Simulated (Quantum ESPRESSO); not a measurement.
## BaTiO3 (Pm-3m): zone-centre phonons

Aim: the zone-centre modes of BaTiO3 (Pm-3m).

Calculated with Quantum ESPRESSO 7.5; DFT LDA, scalar-relativistic, plane waves, PseudoDojo norm-conserving pseudopotentials.

## Step 1: The starting structure

The structure is cubic, space group Pm-3m (No. 221). The conventional cell has a = 4.006 Å, b = 4.006 Å, c = 4.006 Å, α = 90.00°, β = 90.00°, γ = 90.00°. Ba has 12 O at 2.83 Å nearest. Ti has 6 O at 2.00 Å nearest. Nearest to O lie 2 Ti at 2.00 Å and 4 Ba at 2.83 Å. Farther neighbours and most contacts between anions are not listed.

## Step 2: A probe with smearing

A cheap run with smearing and empty bands tells whether the crystal has a gap, which decides between fixed occupations and smearing later on.

probe.in reads:

```
 &control
    calculation='scf',
    prefix='x',
    outdir='./tmp',
    pseudo_dir='./pseudo',
    tprnfor=.true.,
    tstress=.true.,
    verbosity='high',
 /
 &system
    ibrav=0,
    nat=5,
    ntyp=3,
    ecutwfc=92.0,
    occupations='smearing',
    smearing='gaussian',
    degauss=0.01,
 /
 &electrons
    conv_thr=1.0d-07,
    mixing_beta=0.7,
    electron_maxstep=100,
 /
ATOMIC_SPECIES
 Ba    137.3270  Ba.upf
 Ti     47.8670  Ti.upf
 O      15.9990  O.upf
CELL_PARAMETERS angstrom
     4.006000000    0.000000000    0.000000000
     0.000000000    4.006000000    0.000000000
     0.000000000    0.000000000    4.006000000
ATOMIC_POSITIONS crystal
 Ba     0.500000000   0.500000000   0.500000000
 Ti     0.000000000   0.000000000   0.000000000
 O      0.500000000   0.000000000   0.000000000
 O      0.000000000   0.500000000   0.000000000
 O      0.000000000   0.000000000   0.500000000
K_POINTS automatic
 4 4 4 0 0 0
```

Run with:

```sh
> OMP_NUM_THREADS=1 mpirun -n 8 pw.x -nk 8 -in probe.in > probe.out
```

Output:

```text
[banners, grids, parts of the stress and lines that vanish by symmetry left out]
Program PWSCF v.7.5
     Message from routine setup:
     using ibrav=0 with symmetry is DISCOURAGED, use correct ibrav instead
[...]
kinetic-energy cutoff     =      92.0000  Ry
     charge density cutoff     =     368.0000  Ry
     scf convergence threshold =      1.0E-07
[...]
Exchange-correlation= SLA  PW   NOGX NOGC
                           (   1   4   0   0   0   0   0)
[...]
48 Sym. Ops., with inversion, found
[...]
(     0          1          0      )
                  (     0          0          1      )
[...]
(  0.0000000  1.0000000  0.0000000 )
                  (  0.0000000  0.0000000  1.0000000 )
[...]
(     0         -1          0      )
                  (     0          0          1      )
[...]
( -1.0000000  0.0000000  0.0000000 )
                  (  0.0000000  1.0000000  0.0000000 )
[...]
number of k points=    10  Gaussian smearing, width (Ry)=  0.0100
[...]
End of self-consistent calculation
[...]
the Fermi energy is    10.9081 ev
!    total energy              =    -274.78993826 Ry
[...]
convergence has been achieved in  13 iterations
[...]
atom    1 type  1   force =     0.00000000    0.00000000    0.00000000
     atom    2 type  2   force =     0.00000000    0.00000000    0.00000000
     atom    3 type  3   force =     0.00000000    0.00000000    0.00000000
     atom    4 type  3   force =     0.00000000    0.00000000    0.00000000
     atom    5 type  3   force =     0.00000000    0.00000000    0.00000000
[...]
Total force =     0.000000     Total SCF correction =     0.000000
[...]
total   stress  (Ry/bohr**3)                   (kbar)     P=      -89.23
[...]
XML data file, charge density, pseudopotentials, collected wavefunctions

   JOB DONE.
```

The job ended after 11 s (8 MPI ranks of Arm Neoverse N1, shared host).

Numbers from this step:

```yaml
volume_per_atom: 12.86 Å³
pressure: -8.923 GPa
gap_on_the_k_mesh: 1.696 eV
```

A gap of 1.7 eV opens on this mesh, so the crystal is taken as an insulator; the start stands at -8.9 GPa.

## Step 3: Relaxing the cell and atoms

The relaxation runs at a cutoff a fifth above that of the response, since stress converges more slowly with the basis than frequencies do. Forces and stress are brought to rest with tight thresholds.

relax.in reads:

```
 &control
    calculation='vc-relax',
    prefix='x',
    outdir='./tmp',
    pseudo_dir='./pseudo',
    tprnfor=.true.,
    tstress=.true.,
    forc_conv_thr=2.0d-05,
    etot_conv_thr=1.0d-07,
    nstep=40,
 /
 &system
    ibrav=0,
    nat=5,
    ntyp=3,
    ecutwfc=110,
    occupations='fixed',
    nbnd=22,
 /
 &electrons
    conv_thr=1.0d-11,
    mixing_beta=0.7,
    electron_maxstep=100,
 /
 &ions
 /
 &cell
    press_conv_thr=0.2,
 /
ATOMIC_SPECIES
 Ba    137.3270  Ba.upf
 Ti     47.8670  Ti.upf
 O      15.9990  O.upf
CELL_PARAMETERS angstrom
     4.006000000    0.000000000    0.000000000
     0.000000000    4.006000000    0.000000000
     0.000000000    0.000000000    4.006000000
ATOMIC_POSITIONS crystal
 Ba     0.500000000   0.500000000   0.500000000
 Ti     0.000000000   0.000000000   0.000000000
 O      0.500000000   0.000000000   0.000000000
 O      0.000000000   0.500000000   0.000000000
 O      0.000000000   0.000000000   0.500000000
K_POINTS automatic
 6 6 6 0 0 0
```

Run with:

```sh
> OMP_NUM_THREADS=1 mpirun -n 8 pw.x -nk 8 -in relax.in > relax.out
```

Output:

```text
[banners, grids, parts of the stress and lines that vanish by symmetry left out]
[banner, memory and clock lines left out]
Program PWSCF v.7.5

[...]
kinetic-energy cutoff     =     110.0000  Ry
     charge density cutoff     =     440.0000  Ry
     scf convergence threshold =      1.0E-11
[...]
energy convergence thresh.=      1.0E-07
     force convergence thresh. =      2.0E-05
     press convergence thresh. =      2.0E-01
     Exchange-correlation= SLA  PW   NOGX NOGC
                           (   1   4   0   0   0   0   0)
[...]
48 Sym. Ops., with inversion, found
[...]
number of k points=    20
[...]
End of self-consistent calculation
[...]
highest occupied, lowest unoccupied level (ev):     9.9832   11.6956
!    total energy              =    -274.79115282 Ry
[...]
convergence has been achieved in  31 iterations
[...]
atom    1 type  1   force =     0.00000000    0.00000000    0.00000000
     atom    2 type  2   force =     0.00000000    0.00000000    0.00000000
     atom    3 type  3   force =     0.00000000    0.00000000    0.00000000
     atom    4 type  3   force =     0.00000000    0.00000000    0.00000000
     atom    5 type  3   force =     0.00000000    0.00000000    0.00000000
     Total force =     0.000000     Total SCF correction =     0.000000
[...]
total   stress  (Ry/bohr**3)                   (kbar)     P=      -89.64
[...]
number of bfgs steps    =   0
[...]
CELL_PARAMETERS (angstrom)
[...]
ATOMIC_POSITIONS (crystal)
Ba               0.5000000000        0.5000000000        0.5000000000
Ti               0.0000000000        0.0000000000        0.0000000000
O                0.5000000000        0.0000000000        0.0000000000
O                0.0000000000        0.5000000000        0.0000000000
[...]
New effective cutoffs (rho, wfc):  453.21  113.42
[...]
End of self-consistent calculation
[...]
highest occupied, lowest unoccupied level (ev):    10.6539   12.4558
!    total energy              =    -274.79802723 Ry
[...]
convergence has been achieved in  10 iterations
[...]
atom    1 type  1   force =     0.00000000    0.00000000    0.00000000
     atom    2 type  2   force =     0.00000000    0.00000000    0.00000000
     atom    3 type  3   force =     0.00000000    0.00000000    0.00000000
     atom    4 type  3   force =     0.00000000    0.00000000    0.00000000
     atom    5 type  3   force =     0.00000000    0.00000000    0.00000000
     Total force =     0.000000     Total SCF correction =     0.000000
[...]
total   stress  (Ry/bohr**3)                   (kbar)     P=      -10.50
[...]
number of bfgs steps    =   1
[...]
CELL_PARAMETERS (angstrom)
[...]
ATOMIC_POSITIONS (crystal)
[...]
New effective cutoffs (rho, wfc):  455.01  113.87
[...]
End of self-consistent calculation
[...]
highest occupied, lowest unoccupied level (ev):    10.7427   12.5560
!    total energy              =    -274.79810714 Ry
[...]
convergence has been achieved in  15 iterations
[...]
atom    1 type  1   force =     0.00000000    0.00000000    0.00000000
     atom    2 type  2   force =     0.00000000    0.00000000    0.00000000
     atom    3 type  3   force =     0.00000000    0.00000000    0.00000000
     atom    4 type  3   force =     0.00000000    0.00000000    0.00000000
[...]
Total force =     0.000000     Total SCF correction =     0.000000
[...]
total   stress  (Ry/bohr**3)                   (kbar)     P=        1.01
[...]
number of bfgs steps    =   2
[...]
CELL_PARAMETERS (angstrom)
[...]
ATOMIC_POSITIONS (crystal)
[...]
New effective cutoffs (rho, wfc):  454.85  113.83
[...]
End of self-consistent calculation
[...]
highest occupied, lowest unoccupied level (ev):    10.7349   12.5473
!    total energy              =    -274.79810786 Ry
[...]
convergence has been achieved in  12 iterations
[...]
Total force =     0.000000     Total SCF correction =     0.000000
[...]
total   stress  (Ry/bohr**3)                   (kbar)     P=       -0.01
[...]
number of bfgs steps    =   3
[...]
small trust_radius: resetting bfgs history
[...]
CELL_PARAMETERS (angstrom)
[...]
ATOMIC_POSITIONS (crystal)
[...]
New effective cutoffs (rho, wfc):  454.85  113.83
[...]
End of self-consistent calculation
[...]
highest occupied, lowest unoccupied level (ev):    10.7350   12.5474
!    total energy              =    -274.79810786 Ry
[...]
convergence has been achieved in   4 iterations
[...]
atom    3 type  3   force =     0.00000000    0.00000000    0.00000000
     atom    4 type  3   force =     0.00000000    0.00000000    0.00000000
     atom    5 type  3   force =     0.00000000    0.00000000    0.00000000
     Total force =     0.000000     Total SCF correction =     0.000000
[...]
total   stress  (Ry/bohr**3)                   (kbar)     P=       -0.00
[...]
bfgs converged in   5 scf cycles and   4 bfgs steps
[...]
End of BFGS Geometry Optimization
     Final enthalpy           =    -274.7981078635 Ry
     File ./tmp/x.bfgs deleted, as requested
[...]
CELL_PARAMETERS (angstrom)
[...]
ATOMIC_POSITIONS (crystal)
[...]
O                0.0000000000        0.5000000000        0.0000000000
O                0.0000000000        0.0000000000        0.5000000000
[...]
Final scf calculation at the relaxed structure.
[...]
kinetic-energy cutoff     =     110.0000  Ry
     charge density cutoff     =     440.0000  Ry
     scf convergence threshold =      1.0E-13
[...]
press convergence thresh. =      2.0E-01
     Exchange-correlation= SLA  PW   NOGX NOGC
                           (   1   4   0   0   0   0   0)
[...]
48 Sym. Ops., with inversion, found
[...]
number of k points=    20
[...]
End of self-consistent calculation
[...]
highest occupied, lowest unoccupied level (ev):    10.7350   12.5474
!    total energy              =    -274.79810413 Ry
[...]
convergence has been achieved in  49 iterations
[...]
atom    1 type  1   force =     0.00000000    0.00000000    0.00000000
     atom    2 type  2   force =     0.00000000    0.00000000    0.00000000
     atom    3 type  3   force =     0.00000000    0.00000000    0.00000000
     atom    4 type  3   force =     0.00000000    0.00000000    0.00000000
     atom    5 type  3   force =     0.00000000    0.00000000    0.00000000
     Total force =     0.000000     Total SCF correction =     0.000000
[...]
total   stress  (Ry/bohr**3)                   (kbar)     P=       -0.00
[...]
XML data file, charge density, pseudopotentials, collected wavefunctions
```

Run time: 4 min. Hardware: 8 MPI ranks.

Relaxation path:

```
step  energy less that of the first step (eV)  largest force (eV/Å)  pressure (GPa)  volume (Å³)
   1                                   0.0000                0.0000           -8.96        64.29
   2                                  -0.0935                0.0000           -1.05        61.39
   3                                  -0.0946                0.0000            0.10        61.03
   4                                  -0.0946                0.0000            0.00        61.06
   5                                  -0.0946                0.0000            0.00        61.06
   6                                  -0.0946                0.0000            0.00        61.06
```

```
conventional cell, symmetrised  before  after  change
                         a (Å)   4.006  3.938  -1.7 %
                         b (Å)   4.006  3.938  -1.7 %
                         c (Å)   4.006  3.938  -1.7 %
              volume (Å³/atom)   12.86  12.21  -5.0 %
```

The relaxed structure:

```cif
data_structure
_symmetry_space_group_name_H-M 'P 1'
_symmetry_Int_Tables_number 1
_cell_length_a 3.9378
_cell_length_b 3.9378
_cell_length_c 3.9378
_cell_angle_alpha 90.000
_cell_angle_beta 90.000
_cell_angle_gamma 90.000
_cell_volume 61.06
loop_
_atom_site_label
_atom_site_type_symbol
_atom_site_fract_x
_atom_site_fract_y
_atom_site_fract_z
_atom_site_occupancy
Ba1 Ba 0.50000 0.50000 0.50000 1
Ti2 Ti 0.00000 0.00000 0.00000 1
O3 O 0.50000 0.00000 0.00000 1
O4 O 0.00000 0.50000 0.00000 1
O5 O 0.00000 0.00000 0.50000 1
```

The last row of the table of steps is pw.x's closing run on a basis chosen anew for the final cell, so its energy can jump.

This step gave:

```
volume per atom   : 12.21 Å³
pressure          : 0 GPa
gap on the k-mesh : 1.812 eV
```

The volume changes by -5.0 % from the cell with which this run began.

## Step 4: Ground state

Perturbation theory inherits every error of the wavefunctions, so the threshold is set near the limit of the arithmetic. With a gap, occupations are fixed, which also allows the response to an electric field.

scf.in reads:

```
 &control
    calculation='scf',
    prefix='x',
    outdir='./tmp',
    pseudo_dir='./pseudo',
    tprnfor=.true.,
    tstress=.true.,
 /
 &system
    ibrav=0,
    nat=5,
    ntyp=3,
    ecutwfc=92.0,
    occupations='fixed',
    nbnd=22,
 /
 &electrons
    conv_thr=1.0d-12,
    mixing_beta=0.7,
    electron_maxstep=100,
 /
ATOMIC_SPECIES
 Ba    137.3270  Ba.upf
 Ti     47.8670  Ti.upf
 O      15.9990  O.upf
CELL_PARAMETERS angstrom
     3.937824961    0.000000000    0.000000000
     0.000000000    3.937824961    0.000000000
     0.000000000    0.000000000    3.937824961
ATOMIC_POSITIONS crystal
 Ba     0.500000000   0.500000000   0.500000000
 Ti     0.000000000   0.000000000   0.000000000
 O      0.500000000   0.000000000   0.000000000
 O      0.000000000   0.500000000   0.000000000
 O      0.000000000   0.000000000   0.500000000
K_POINTS automatic
 8 8 8 0 0 0
```

Run with:

```sh
> OMP_NUM_THREADS=1 mpirun -n 8 pw.x -nk 8 -in scf.in > scf.out
```

Output:

```text
[banners, grids, parts of the stress and lines that vanish by symmetry left out]
[banner, memory and clock lines left out]
Program PWSCF v.7.5

[...]
kinetic-energy cutoff     =      92.0000  Ry
     charge density cutoff     =     368.0000  Ry
     scf convergence threshold =      1.0E-12
[...]
Exchange-correlation= SLA  PW   NOGX NOGC
                           (   1   4   0   0   0   0   0)
[...]
48 Sym. Ops., with inversion, found
[...]
number of k points=    35
[...]
End of self-consistent calculation
[...]
highest occupied, lowest unoccupied level (ev):    10.7348   12.5482
!    total energy              =    -274.79811792 Ry
[...]
convergence has been achieved in  23 iterations
[...]
atom    1 type  1   force =     0.00000000    0.00000000    0.00000000
     atom    2 type  2   force =     0.00000000    0.00000000    0.00000000
     atom    3 type  3   force =     0.00000000    0.00000000    0.00000000
     atom    4 type  3   force =     0.00000000    0.00000000    0.00000000
     atom    5 type  3   force =     0.00000000    0.00000000    0.00000000
     Total force =     0.000000     Total SCF correction =     0.000000
[...]
total   stress  (Ry/bohr**3)                   (kbar)     P=       -0.03
[...]
XML data file, charge density, pseudopotentials, collected wavefunctions
```

The job ended after 52 s (8 MPI ranks; 6.9 min of CPU time).

This step gave:

```yaml
pressure: -0.003000 GPa
gap_on_the_k_mesh: 1.813 eV
```

The cell stands at -0.0030 GPa, close enough for phonons.

(Part 1 of 3 ends here.)

[Host names and launcher messages were left out of these logs when they were recorded.]

[Logs are printed without paths, hosts, clocks, repeated set-up lines and the standing remarks that a program may print on its own settings, such as how far it seeks lower states.]

[Hosts, paths, dates, database ids (printed as entryN), source tags and the programs' standing remarks are cut or masked in the printed files.]
